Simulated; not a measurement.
# Time per self-consistency step and peak memory for a 176-atom hydrogen-covered ZnSe(100) slab, forecast from two smaller cells

## Problem

A stepped ZnSe(100) slab with hydrogen on both faces is to be treated by plane-wave density-functional theory in a cell of 176 atoms. Before the job is submitted, its time and memory must be estimated: too small a memory request kills the run, and too large a one wastes the machine. Two smaller cells of the same kind have already been timed. The number of plane waves $N_{pw}$ in the new cell follows from its volume and the cutoff, and the number of states $N_b$ from its electrons and the chosen margin of empty states, so both are known in advance.

| quantity | symbol | value | unit | origin |
| --- | --- | --- | --- | --- |
| atoms, cell 1 | $N_{a,1}$ | 112 | – | from the cell |
| states, cell 1 | $N_{b,1}$ | 360 | – | computed [1] |
| plane waves, cell 1 | $N_{pw,1}$ | 90397 | – | computed [1] |
| wall time of one self-consistency step, cell 1 (mean over the run) | $t_1$ | 3.19 | s | computed [1] |
| peak memory, cell 1 | $M_1$ | 4.90 | GiB | computed [1] |
| atoms, cell 2 | $N_{a,2}$ | 140 | – | from the cell |
| states, cell 2 | $N_{b,2}$ | 508 | – | computed [1] |
| plane waves, cell 2 | $N_{pw,2}$ | 104525 | – | computed [1] |
| wall time of one self-consistency step, cell 2 (mean over the run) | $t_2$ | 5.13 | s | computed [1] |
| peak memory, cell 2 | $M_2$ | 6.79 | GiB | computed [1] |
| atoms, cell 3 | $N_{a,3}$ | 176 | – | from the cell |
| states, cell 3 | $N_{b,3}$ | 712 | – | computed [1] |
| plane waves, cell 3 | $N_{pw,3}$ | 118903 | – | computed [1] |
| self-consistency steps, cells 1 to 3 | $N_{it}$ | 20; 26; 27 | – | computed [1] |
| share of the time of cell 3 spent in diagonalisation | $f_{diag}$ | 79 | % | computed [1] |
| hardware of all three runs | $\text{host}$ | Arm Neoverse V1, 8 threads, host shared with other jobs | – | computed [1] |

[1] Computed: unnamed code, Kohn-Sham DFT, PBE, PAW (large core), plane waves.

1. How does the work of one self-consistency step grow with $N_b$ and $N_{pw}$ in this series of slabs?
2. What time per step does a power law through the two timed cells give for cell 3?
3. What times follow if Fourier transforms alone, or matrix products alone, set the pace?
4. What peak memory should be expected?
5. Does the run of cell 3 favour one of the time laws, and what should be reserved for such a job?

## Two kinds of work

Applying the local potential to a state takes a Fourier transform to real space and one back. For all states the work is

$$W_{FFT}\propto N_bN_{pw}\ln N_{pw}.$$

Orthogonalisation and subspace rotation are matrix products that combine every state with every other, over all plane waves. The non-local projectors cost the same if their number grows as $N_b$. Hence

$$W_{BLAS}\propto N_b^2N_{pw}.$$

If $N_b$ and $N_{pw}$ grew together, these would be nearly the square and the cube of the size. Here they do not. All three cells hold 64 hydrogen atoms and differ in their zinc and selenium, which bring more electrons per atom. From cell 1 to cell 3 the states nearly double, while the plane waves, which also fill the vacuum, increase by about a third. With the size measure $y=\sqrt{N_bN_{pw}}$,

$$N_b^2N_{pw}=y^3\sqrt{N_b/N_{pw}},$$

so in this series the matrix products grow faster than $y^3$.

## Time from a fitted power law

The size measures are

$$y_1=\sqrt{360\times90397}=5705,$$

$$y_2=\sqrt{508\times104525}=7287,$$

$$y_3=\sqrt{712\times118903}=9201.$$

Assuming $t\propto y^\gamma$, the two timed cells give

$$\gamma=\frac{\ln(t_2/t_1)}{\ln(y_2/y_1)}=\frac{\ln(5.13/3.19)}{\ln(7287/5705)}=\frac{0.4751}{0.2447}=1.94,$$

and the forecast is

$$t_3^{pow}=t_2\left(\frac{y_3}{y_2}\right)^{\gamma}=5.13\ \text{s}\times\left(\frac{9201}{7287}\right)^{1.94}=8.07\ \text{s}.$$

An exponent below two is less than either operation count allows. Fixed costs, or better use of the threads in the larger cell, could produce it, but so could noise: because the two sizes are close, an error of 10 % in $t_2/t_1$ shifts $\gamma$ by about 0.4.

## Time from operation counts

Scaling from cell 2 alone, with the transforms dominant,

$$t_3^{FFT}=5.13\ \text{s}\times\frac{712\times118903\times\ln 118903}{508\times104525\times\ln 104525}=\frac{5.075\times10^{9}}{6.137\times10^{8}}\ \text{s}=8.27\ \text{s}.$$

With the matrix products dominant,

$$t_3^{BLAS}=5.13\ \text{s}\times\frac{712^2\times118903}{508^2\times104525}=\frac{3.092\times10^{11}}{2.697\times10^{10}}\ \text{s}=11.5\ \text{s}.$$

These limits assume that every operation runs at the same speed in both cells. Large matrix products in fact come closer to the processor's peak speed, which pulls the time below the second value.

## Peak memory

Let the memory be a constant plus $c$ complex numbers of 16 bytes for each of the $N_bN_{pw}$ wave-function coefficients. The products are $3.254\times10^7$, $5.310\times10^7$ and $8.466\times10^7$ for cells 1, 2 and 3. The first two cells give

$$c=\frac{(6.79-4.90)\times2^{30}}{16\times2.056\times10^{7}}=6.17,$$

where $2^{30}$ converts GiB to bytes. For cell 3,

$$M_3=6.79\ \text{GiB}+\frac{6.17\times16\times3.156\times10^{7}}{2^{30}}\ \text{GiB}=9.69\ \text{GiB}.$$

## Against the run of cell 3

The reference is the actual run of cell 3, with the same program and settings on the same type of processor.

| quantity | by hand | reference | unit | hand value less reference |
| --- | --- | --- | --- | --- |
| time per step by the power law, against the run | 8.07 | 9.41 (a) | s | −1.34 (−14.2 %) |
| transform-dominated bracket | 8.27 | 9.41 (a) | s | −1.14 (−12.1 %) |
| matrix-dominated bracket | 11.5 | 9.41 (a) | s | +2.09 (+22 %) |
| peak memory | 9.69 | 9.25 (a) | GiB | +0.44 (+4.8 %) |

(a) Full calculation, as in [1].

The host was shared with other jobs, and its timings scatter by some tens of per cent. All three time estimates therefore agree with the run, and the run does not favour any of them. That its time falls between the two operation counts is no proof of a mixed law. Nor does the 79 % share of diagonalisation decide the matter, since an iterative diagonalisation contains both transforms and matrix products.

The memory estimate is 0.44 GiB too high, well beyond rounding. One cause has the right sign: work arrays that grow with $N_{pw}$ alone. The plane waves increase by nearly the same number at each enlargement, but $N_bN_{pw}$ increases about 1.5 times as much at the second as at the first. The fit thus overstates the second growth of such arrays by about half. To explain the whole miss they would have to grow by nearly 0.9 GiB per enlargement, which at a 16 % rise in $N_{pw}$ means over 5 GiB in cell 1, more than that run used in total. This cause can therefore supply only part of the miss. A change in the program's memory plan, such as smaller blocks or recomputed projectors, may supply the rest; that is conjecture. The value of $c$ is accordingly an effective slope, not a count of stored arrays.

For planning, 8 to 12 s per step is a sensible range, with a further margin for a busy host, and a request of 10 GiB would have covered the memory. The total time also depends on the number of steps, which these laws do not predict. For a much larger cell the two operation counts move far apart, and the fitted exponent should not be carried there, because the matrix products will take over.

## The input that limits the accuracy

The limiting input is $t_2$. Both operation-count estimates are proportional to it. In the power law it enters twice, as the starting point and through $\gamma$. Since $y_3/y_2$ and $y_2/y_1$ are nearly equal, the forecast varies approximately as

$$t_3^{pow}\propto\frac{t_2^2}{t_1}.$$

An error of 10 % in $t_2$ thus becomes about 20 % in the power-law forecast, but stays 10 % in the other two. Repeating the timing of cell 2 on a quiet host would improve all three.
